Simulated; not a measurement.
# 1T-HfS2 bilayer (AB) in a perpendicular field, part 2 of 4

Aim: how the 1T-HfS2 bilayer (AB) screens a field along its normal, and what the field does to its bands. A positive field points along +c.

Plane-wave DFT, LDA, built-in PAW (the session's first sound run).

So far. Step 2 (Relaxing the slab): The lattice constant a goes from 3.640 to 3.564 Å.

## (3) Atoms held, field 0

A sawtooth potential applies the field, turning back in the middle of the vacuum. With the dipole correction the typed value is the field outside the slab. The induced dipole is small, so the SCF threshold is tight.

The cell differs from the one that the last finished run ended in (c 42.649 → 26.748 Å).

File input.yaml:

```yaml
crystal:
  lattice:
    - [3.5641200581, 0.0, 0.0]
    - [-1.7820600291, 3.0866185125, 0.0]
    - [0.0, 0.0, 26.747734001]
  atoms:
    - { symbol: S, position: [0.6666666667, 0.3333333333, 0.3364771012] }
    - { symbol: Hf, position: [0.0, 0.0, 0.3902261711] }
    - { symbol: S, position: [0.3333333333, 0.6666666667, 0.4440979459] }
    - { symbol: S, position: [0.0, 0.0, 0.5559020541] }
    - { symbol: Hf, position: [0.3333333333, 0.6666666667, 0.6097738289] }
    - { symbol: S, position: [0.6666666667, 0.3333333333, 0.6635228988] }
kpoints:
  mp_grid: { grid: [18, 18, 1] }
  band_path:
    path: [[0, 0, 0], [0.5, 0, 0], [0.33333333, 0.33333333, 0], [0, 0, 0]]
    npoints: 16
hamiltonian:
  xc: lda
scf:
  occupations: { method: fermi_dirac, width: 0.02585 }
  convergence: { dr2_threshold: 1.0e-10 }
efield:
  axis: 3
  dipole_correction: true
  ramp_position: 0.97
  ramp_width: 0.06
  amplitude: 0
output:
  dos: { projected: true, e_range: [-6, 5] }
  bader: true
  write_potential: true
  write_density: true
  volumetric_format: npy
  elf: true
```

Started as:

```bash
$ dft run input.yaml --threads 4 --pin off --max-ram 6144MiB --backend cpu --events-out ev --progress --plain --runs-dir out
```

Numbers of over 12 decimals in the logs are rounded to 6 here.

What it wrote:

```text
[...]
Crystal: 6 atoms, lattice volume = 294.254 Å³
Basis set: ecut = 420 eV, 5663 PW (Γ)
Bands: 46, of which v1, the nominal top of the filled ones, is band 38 counted from 1 (37 counted from 0)
Symmetry: 6 space group operations
k-points: 37 of 324 (time reversal used)
[...]
SCF iter   1: F=—  HF=-34441.213213 eV  |F-HF|=—  |Δ(HF+E_count)|=         —  Δρ=4.70e-3  dr2=1.03e-1  ethr=1.77e-3  p=0.000 e·Å  D=7.91e-14 V/Å  ΔV_dip=-0.00 eV  dr2_dipole=1.91e-11  V_vac-E_F(+/−)=6.01/6.01 eV  ⟨swp⟩=8.4  Hψ=7399  notcnv=0  defer=5
efield: sawtooth ramp at fractional position 0.9700 (set: `efield.ramp_position`, or a place that a band, a saddle search or an elastic batch's reference lends), width 0.0600; the density the first Hamiltonian is built on has a dipole p = 0.000 e·Å; the dipole correction subtracts the counter field D = 7.91e-14 V/Å, which shifts the + side's vacuum level by -0.00 eV against the − side's; the planar-averaged density in the ramp window peaks in size at 1.1e-5 e/Å³
[...]
SCF iter   2: F=—  HF=-34441.195697 eV  |F-HF|=—  |Δ(HF+E_count)|=   1.75e-2  Δρ=1.93e-3  dr2=7.27e-3  ethr=1.36e-4  p=0.000 e·Å  D=1.75e-6 V/Å  ΔV_dip=-0.00 eV  dr2_dipole=8.19e-10  V_vac-E_F(+/−)=5.94/5.94 eV  ⟨swp⟩=3.5  Hψ=3459  notcnv=0  defer=88
[...]
SCF iter  12: F=-34441.193661 eV  HF=-34441.193661 eV  |F-HF|=1.46e-11  |Δ(HF+E_count)|=  5.09e-11  Δρ=7.89e-8  dr2=3.31e-11  ethr=1.00e-12  p=-0.000 e·Å  D=-2.12e-8 V/Å  ΔV_dip=0.00 eV  dr2_dipole=1.93e-13  V_vac-E_F(+/−)=5.97/5.97 eV  ⟨swp⟩=11.7  Hψ=5459  notcnv=0
SCF 1 converged in 12 iterations: F = -34441.193661 eV  dr2 = 3.31e-11
[...]
NSCF: frozen V_eff on 49 k-points
efield: sawtooth ramp at fractional position 0.9700 (kept from the solve that this one continues, or follows in the run), width 0.0600; the density the first Hamiltonian is built on has a dipole p = -0.000 e·Å; the dipole correction subtracts the counter field D = -2.12e-8 V/Å, which shifts the + side's vacuum level by +0.00 eV against the − side's; the planar-averaged density in the ramp window peaks in size at 2.5e-8 e/Å³
[...]
SCF converged after 12 iterations
Free energy (F): -34441.193661 eV
[...]
Internal energy: -34441.193661 eV  (E = F + TS)
E sigma→0 (E₀):  -34441.193661 eV
Fermi energy:    0.919310 eV
Dipole field:    D = 0.000000 V/Å  (p = 0.000001 e·Å, saw-weighted, corrected)
Work function:   Φ+ = 5.9658 eV   Φ− = 5.9659 eV
Levels:          The Fermi level and band energies are counted from a zero that moves with the ramp; work functions are not
[...]
--- Band table (eV; the first three rows and the last of 37) ---
  k-point 0: bands = [... 34 lower, 0.4526, 0.4526, 0.5310, 0.5310, 2.3526, 2.3526, 2.3703, 2.3703, ... 4 higher]
  k-point 1: bands = [... 34 lower, 0.1952, 0.2542, 0.3354, 0.4183, 2.3822, 2.4148, 2.4846, 2.5165, ... 4 higher]
  k-point 2: bands = [... 34 lower, -0.3573, 0.0726, 0.1619, 0.1710, 2.3288, 2.4045, 2.8059, 2.8515, ... 4 higher]
  k-point 36: bands = [... 34 lower, -1.5578, -1.5315, -1.1845, -1.1845, 3.1560, 3.1560, 3.9029, 4.0260, ... 4 higher]
--- Bader charges: 6 sites ---
  site symbol  charge [e]  shift [e]
     0      S     -1.0071     0.0003
     1     Hf      2.0128     0.0007
     2      S     -1.0057     0.0003
     3      S     -1.0056     0.0003
     4     Hf      2.0128     0.0007
     5      S     -1.0071     0.0003
  estimated error of the sums over rays = 8.6e-4 e
```

The job ended after 32 s (4 threads of Arm Neoverse V2, shared host; peak memory 0.93 GiB; 2 min of CPU time).

The column dr2 measures how far the density is from self-consistency, as an energy; F and HF (Harris–Foulkes) agree once it is small.

Numbers from this step:

* dipole along the normal: 7.58e-7 e·Å
* gap along the path: 0.8014 eV
* smallest direct gap along the path: 1.822 eV
* ionisation energy, upper face: 6.354 eV
* electron affinity, upper face: 5.553 eV
* gap, the smaller of path and mesh: 0.8014 eV

Running mean over a fixed 2.5 Å (it still follows the layers) of the planar mean; the ramp of the sawtooth is left out. Table of electron's electrostatic potential energy less the Fermi level by z:

```
z (Å)  electron's electrostatic potential energy less the Fermi level (eV)
    4                                                                 5.97
    5                                                                 5.96
    6                                                                 5.94
    7                                                                 5.45
    8                                                                 1.63
    9                                                                -3.74
   10                                                                -7.91
   11                                                                -7.77
   12                                                                -2.99
   13                                                                 1.48
   14                                                                0.679
   15                                                                -4.53
   16                                                                -8.01
   17                                                                -7.50
   18                                                                -2.22
   19                                                                 2.84
   20                                                                 5.73
   21                                                                 5.96
   22                                                                 5.97
   23                                                                 5.97
```

The density of states has structure finer than the step of the table below, so its rows give means over 0.25 eV, whole bins alone (the curve runs from -6 to 2.41 eV). Peaks (eV: height): -4.180: 9.36, -4.040: 11.1, -3.300: 8.93, -2.970: 20.7, -2.720: 15.7, -2.360: 8.41, -1.620: 8.63.

The density of states by energy, zero at the Fermi level of the run, which the smearing sets inside the gap; means over each step:

energy (eV), density of states (states/eV a cell) and a bar:
```
    -5.75        0.0 
    -5.50        1.1 ###
    -5.25        2.0 #####
    -5.00        2.9 #######
    -4.75        4.1 ###########
    -4.50        3.4 #########
    -4.25        4.9 #############
    -4.00        8.4 #####################
    -3.75        5.1 #############
    -3.50        3.5 #########
    -3.25        7.0 ##################
    -3.00       11.7 ##############################
    -2.75        7.4 ###################
    -2.50        3.5 #########
    -2.25        4.6 ############
    -2.00        4.5 ############
    -1.75        6.7 #################
    -1.50        5.6 ##############
    -1.25        4.0 ##########
    -1.00        3.0 ########
    -0.75        2.4 ######
    -0.50        0.4 #
    -0.25        0.0 
     0.00        0.0 
     0.25        0.0 
     0.50        0.7 ##
     0.75        1.7 ####
     1.00        2.3 ######
     1.25        2.7 #######
     1.50        4.4 ###########
     1.75        3.1 ########
     2.00        2.7 #######
     2.25        2.6 #######
```

Projected DOS per atom over height of the atomic layer and energy from the Fermi level. Layers: S Hf S S Hf S from below.

Values in states/eV, 22 rows by 6 columns, each cell a mean:
```
0.16 0.92 0.15 0.15 0.92 0.16
0.14 1.05 0.14 0.14 1.05 0.14
0.20 1.54 0.20 0.20 1.54 0.20
0.15 0.88 0.15 0.15 0.88 0.15
0.11 0.55 0.09 0.09 0.55 0.11
0.02 0.08 0.01 0.01 0.08 0.02
0.00 0.00 0.00 0.00 0.00 0.00
0.06 0.01 0.06 0.06 0.01 0.06
0.47 0.07 0.48 0.48 0.07 0.47
0.90 0.16 0.95 0.95 0.16 0.90
1.44 0.30 1.46 1.46 0.30 1.44
1.01 0.29 1.06 1.06 0.29 1.01
0.75 0.36 0.88 0.88 0.36 0.75
1.40 0.78 1.10 1.10 0.78 1.40
1.83 1.68 1.69 1.69 1.68 1.83
0.69 0.55 0.60 0.60 0.55 0.69
1.40 0.81 1.28 1.28 0.81 1.40
0.79 0.64 0.88 0.88 0.64 0.79
0.58 0.62 0.78 0.78 0.62 0.58
0.40 0.48 0.47 0.47 0.48 0.40
0.19 0.26 0.22 0.22 0.26 0.19
0.00 0.01 0.01 0.01 0.01 0.00
```
Columns: height of the atomic layer (Å) from 9 to 17.7 (not evenly spaced); rows upwards: energy from the Fermi level (eV) from -5.96 to 2.41.

The electronic bands at the labelled points (eV, zero at the Fermi level of the run, which the smearing sets inside the gap):

```
  point  band 35  band 36  band 37  band 38  band 39  band 40  band 41  band 42
      Γ    -0.47    -0.47    -0.39    -0.39     1.43     1.43     1.45     1.45
halfway    -1.46    -1.36    -1.14    -0.97     0.89     1.12     2.80     2.86
      M    -1.94    -1.74    -1.59    -1.45     0.41     0.70     3.69     3.70
halfway    -2.45    -2.38    -2.12    -1.74     1.32     1.61     3.37     3.42
      K    -2.48    -2.45    -2.10    -2.10     2.24     2.24     2.98     3.11
halfway    -2.24    -2.08    -1.09    -1.07     1.73     1.78     1.98     2.25
      Γ    -0.47    -0.47    -0.39    -0.39     1.43     1.43     1.45     1.45
```

Electrostatic potential energy in the ca plane at fractional y = 0.000, with atoms of Hf and S within 0.2 Å of it. With pseudopotentials it is smooth inside the atoms' cores, unlike the true potential.

Ten even steps from '0' (-37 eV) to '9' (7 eV), each cell a mean:
```
99999999999999999999872000168999996100278999
99999999999999999999985201478999998523688889
99999999999999999999887666788999999888877788
99999999999999999998888888888899999998876677
99999999999999999998888888888899999998865677
99999999999999999999888877888899999998876778
99999999999999999999987434688999999766788888
99999999999999999999873000268999997200478899
99999999999999999999861000058999995011178999
```
Columns run along c (16.0 Å, from fractional 0.06 to 0.66 of the cell; values clipped at the 3rd and 97th percentile), rows up along a (3.6 Å). Atoms in or near the plane, at fractional coordinates: Hf at (0.39, 0.00), S at (0.56, 0.00).

Valence density in the ca plane at fractional y = 0.000, with atoms of Hf and S within 0.2 Å of it. It is the smooth field of the valence electrons, not physical close to the nuclei.

Ten steps, logarithmic in the rise over the least value, from '0' (0 e/Å³) to '9' (30 e/Å³), each cell a mean:
```
00000000000000000000014898510000012322321000
00000000000000000000012465310000001233211000
00000000000000000001111121111100000111111111
00000000000000000001111111111110000000111111
00000000000000000001111101111110000000012222
00000000000000000001111111111100000011111111
00000000000000000000111333211000001122211001
00000000000000000000013687410000002333321000
00000000000000000000015899620000012312321000
```
Columns run along c (16.0 Å, from fractional 0.06 to 0.66 of the cell), rows up along a (3.6 Å). Atoms in or near the plane, at fractional coordinates: Hf at (0.39, 0.00), S at (0.56, 0.00).

ELF in the ca plane at fractional y = 0.000, with atoms of Hf and S within 0.2 Å of it. It is the smooth field of the valence electrons, not physical close to the nuclei.

Ten even steps from '0' (0.00) to '9' (0.90), each cell a mean:
```
00000000000000000001015999710000289833885210
00000000000000000123322576313310059999863112
00000000000000001356763111257751015888621125
00000000000000013578886312588874001233111136
00000000000000013678887423688874000111011237
00000000000000002467875211478863003566311126
00000000000000000235542343235531037999842124
00000000000000000011114898511100179977874111
00000000000000000000016989720000289711786210
```
Columns run along c (16.0 Å, from fractional 0.06 to 0.66 of the cell), rows up along a (3.6 Å). Atoms in or near the plane, at fractional coordinates: Hf at (0.39, 0.00), S at (0.56, 0.00).

The gap is 0.80 eV, with the valence edge 6.35 eV and the conduction edge 5.55 eV under the upper vacuum level. Spin-orbit coupling, left out in this run, matters for the bands of elements this heavy.

## (4) Atoms held, field 0.05 V/Å

input.yaml: that of step 3 with these lines changed.

```diff
@@ -27,6 +27,4 @@
   ramp_width: 0.06
-  amplitude: 0
+  amplitude: 0.05
 output:
-  dos: { projected: true, e_range: [-6, 5] }
-  bader: true
   write_potential: true
@@ -34,2 +32 @@
   volumetric_format: npy
-  elf: true
```

What it wrote:

```text
[...]
Crystal: 6 atoms, lattice volume = 294.254 Å³
Basis set: ecut = 420 eV, 5663 PW (Γ)
Bands: 46, of which v1, the nominal top of the filled ones, is band 38 counted from 1 (37 counted from 0)
Symmetry: 6 space group operations
k-points: 37 of 324 (time reversal used)
[...]
k-point 0: bands = [... 34 lower, 0.4444, 0.4444, 0.5391, 0.5391, 2.3335, 2.3335, 2.3892, 2.3892, ... 4 higher]
  k-point 1: bands = [... 34 lower, 0.1866, 0.2632, 0.3276, 0.4259, 2.3674, 2.4294, 2.4696, 2.5313, ... 4 higher]
  k-point 2: bands = [... 34 lower, -0.3524, 0.0652, 0.1691, 0.1718, 2.3205, 2.4127, 2.7937, 2.8635, ... 4 higher]
  k-point 36: bands = [... 34 lower, -1.5799, -1.5096, -1.1905, -1.1771, 3.1304, 3.1813, 3.8994, 4.0009, ... 4 higher]
[key lines of the parts left out:]
SCF converged after 15 iterations
Free energy (F): -34441.194388 eV
Fermi energy:    0.921789 eV
Dipole field:    D = 0.017868 V/Å  (p = 0.029057 e·Å, saw-weighted, corrected)
```

Run time: 22 s. Hardware: 4 threads; peak memory 0.88 GiB.

The dipole is 0.0291 e·Å, and the gap 0.791 eV.

## (5) Single point, field -0.05 V/Å

input.yaml: that of step 4 with these lines changed.

```diff
@@ -27,3 +27,3 @@
   ramp_width: 0.06
-  amplitude: 0.05
+  amplitude: -0.05
 output:
```

What it wrote:

```text
[...]
Crystal: 6 atoms, lattice volume = 294.254 Å³
Basis set: ecut = 420 eV, 5663 PW (Γ)
Bands: 46, of which v1, the nominal top of the filled ones, is band 38 counted from 1 (37 counted from 0)
Symmetry: 6 space group operations
k-points: 37 of 324 (time reversal used)
[...]
k-point 0: bands = [... 34 lower, 0.4444, 0.4444, 0.5391, 0.5391, 2.3335, 2.3335, 2.3892, 2.3892, ... 4 higher]
  k-point 1: bands = [... 34 lower, 0.1866, 0.2632, 0.3276, 0.4259, 2.3674, 2.4294, 2.4696, 2.5313, ... 4 higher]
  k-point 2: bands = [... 34 lower, -0.3524, 0.0652, 0.1691, 0.1718, 2.3205, 2.4127, 2.7937, 2.8635, ... 4 higher]
  k-point 36: bands = [... 34 lower, -1.5799, -1.5096, -1.1905, -1.1771, 3.1304, 3.1813, 3.8994, 4.0009, ... 4 higher]
[key lines of the parts left out:]
SCF converged after 15 iterations
Free energy (F): -34441.194388 eV
Fermi energy:    0.921789 eV
Dipole field:    D = -0.017869 V/Å  (p = -0.029057 e·Å, saw-weighted, corrected)
```

Wall time 22 s (4 threads); peak memory 0.88 GiB.

The dipole is -0.0291 e·Å, and the gap 0.791 eV.

## (6) Atoms held, field 0.1 V/Å

input.yaml: that of step 5 with these lines changed.

```diff
@@ -27,3 +27,3 @@
   ramp_width: 0.06
-  amplitude: -0.05
+  amplitude: 0.1
 output:
```

What it wrote:

```text
[...]
Crystal: 6 atoms, lattice volume = 294.254 Å³
Basis set: ecut = 420 eV, 5663 PW (Γ)
Bands: 46, of which v1, the nominal top of the filled ones, is band 38 counted from 1 (37 counted from 0)
Symmetry: 6 space group operations
k-points: 37 of 324 (time reversal used)
[...]
k-point 0: bands = [... 34 lower, 0.4256, 0.4256, 0.5574, 0.5574, 2.3077, 2.3077, 2.4146, 2.4146, ... 4 higher]
  k-point 1: bands = [... 34 lower, 0.1687, 0.2825, 0.3093, 0.4438, 2.3430, 2.4452, 2.4534, 2.5554, ... 4 higher]
  k-point 2: bands = [... 34 lower, -0.3394, 0.0476, 0.1743, 0.1862, 2.3014, 2.4312, 2.7709, 2.8859, ... 4 higher]
  k-point 36: bands = [... 34 lower, -1.6115, -1.4785, -1.1948, -1.1683, 3.1046, 3.2063, 3.8898, 3.9758, ... 4 higher]
[key lines of the parts left out:]
SCF converged after 16 iterations
Free energy (F): -34441.196567 eV
Fermi energy:    0.927080 eV
Dipole field:    D = 0.035741 V/Å  (p = 0.058121 e·Å, saw-weighted, corrected)
```

The job ended after 23 s (4 threads; peak memory 0.88 GiB).

The dipole is 0.0581 e·Å, and the gap 0.765 eV.

## (7) Single point, field 0.2 V/Å

input.yaml: that of step 6 with these lines changed.

```diff
@@ -27,3 +27,3 @@
   ramp_width: 0.06
-  amplitude: 0.1
+  amplitude: 0.2
 output:
```

What it wrote:

```text
[...]
Crystal: 6 atoms, lattice volume = 294.254 Å³
Basis set: ecut = 420 eV, 5663 PW (Γ)
Bands: 46, of which v1, the nominal top of the filled ones, is band 38 counted from 1 (37 counted from 0)
Symmetry: 6 space group operations
k-points: 37 of 324 (time reversal used)
[...]
k-point 0: bands = [... 34 lower, 0.3777, 0.3777, 0.6035, 0.6035, 2.2547, 2.2547, 2.4660, 2.4660, ... 4 higher]
  k-point 1: bands = [... 34 lower, 0.1305, 0.2619, 0.3288, 0.4893, 2.2908, 2.3929, 2.5039, 2.6060, ... 4 higher]
  k-point 2: bands = [... 34 lower, -0.3012, 0.0011, 0.1841, 0.2309, 2.2535, 2.4773, 2.7197, 2.9354, ... 4 higher]
  k-point 36: bands = [... 34 lower, -1.6767, -1.4150, -1.1989, -1.1466, 3.0525, 3.2553, 3.8570, 3.9257, ... 4 higher]
[key lines of the parts left out:]
SCF converged after 16 iterations
Free energy (F): -34441.205286 eV
Fermi energy:    0.936913 eV
Dipole field:    D = 0.071499 V/Å  (p = 0.116268 e·Å, saw-weighted, corrected)
```

Elapsed: 24 s, on 4 threads; peak memory 0.88 GiB; 93 s of CPU time.

The dipole is 0.116 e·Å, and the gap 0.693 eV.

## (8) Atoms held, field 0.3 V/Å

input.yaml: that of step 7 with these lines changed.

```diff
@@ -27,4 +27,6 @@
   ramp_width: 0.06
-  amplitude: 0.2
+  amplitude: 0.3
 output:
+  dos: { projected: true, e_range: [-6, 5] }
+  bader: true
   write_potential: true
@@ -32 +34,2 @@
   volumetric_format: npy
+  elf: true
```

What it wrote:

```text
[...]
Crystal: 6 atoms, lattice volume = 294.254 Å³
Basis set: ecut = 420 eV, 5663 PW (Γ)
Bands: 46, of which v1, the nominal top of the filled ones, is band 38 counted from 1 (37 counted from 0)
Symmetry: 6 space group operations
k-points: 37 of 324 (time reversal used)
[...]
k-point 36: bands = [... 34 lower, -1.7427, -1.3520, -1.1970, -1.1205, 2.9998, 3.3025, 3.8140, 3.8762, ... 4 higher]
--- Bader charges: 6 sites ---
  site symbol  charge [e]  shift [e]
     0      S     -1.0211     0.0003
     1     Hf      2.0125     0.0007
     2      S     -0.9974     0.0003
     3      S     -1.0137     0.0003
     4     Hf      2.0128     0.0007
     5      S     -0.9930     0.0003
  estimated error of the sums over rays = 8.3e-4 e
[key lines of the parts left out:]
SCF converged after 15 iterations
Free energy (F): -34441.219822 eV
Fermi energy:    0.942908 eV
Dipole field:    D = 0.107285 V/Å  (p = 0.174462 e·Å, saw-weighted, corrected)
```

Elapsed: 33 s, on 4 threads; peak memory 0.92 GiB.

The dipole is 0.174 e·Å, and the gap 0.607 eV.

(Continued in part 3 of 4.)

[Logs are printed without paths, hosts, clocks, repeated set-up lines and the standing remarks that a program may print on its own settings, such as how far it seeks lower states.]

[Hosts, paths, dates, database ids (printed as entryN), source tags and the programs' standing remarks are cut or masked in the printed files.]

[Maps of the electrostatic potential energy from the program leave out the sawtooth potential of an applied field or a dipole correction, so their vacuum need not be flat; planar profiles and work functions include it.]
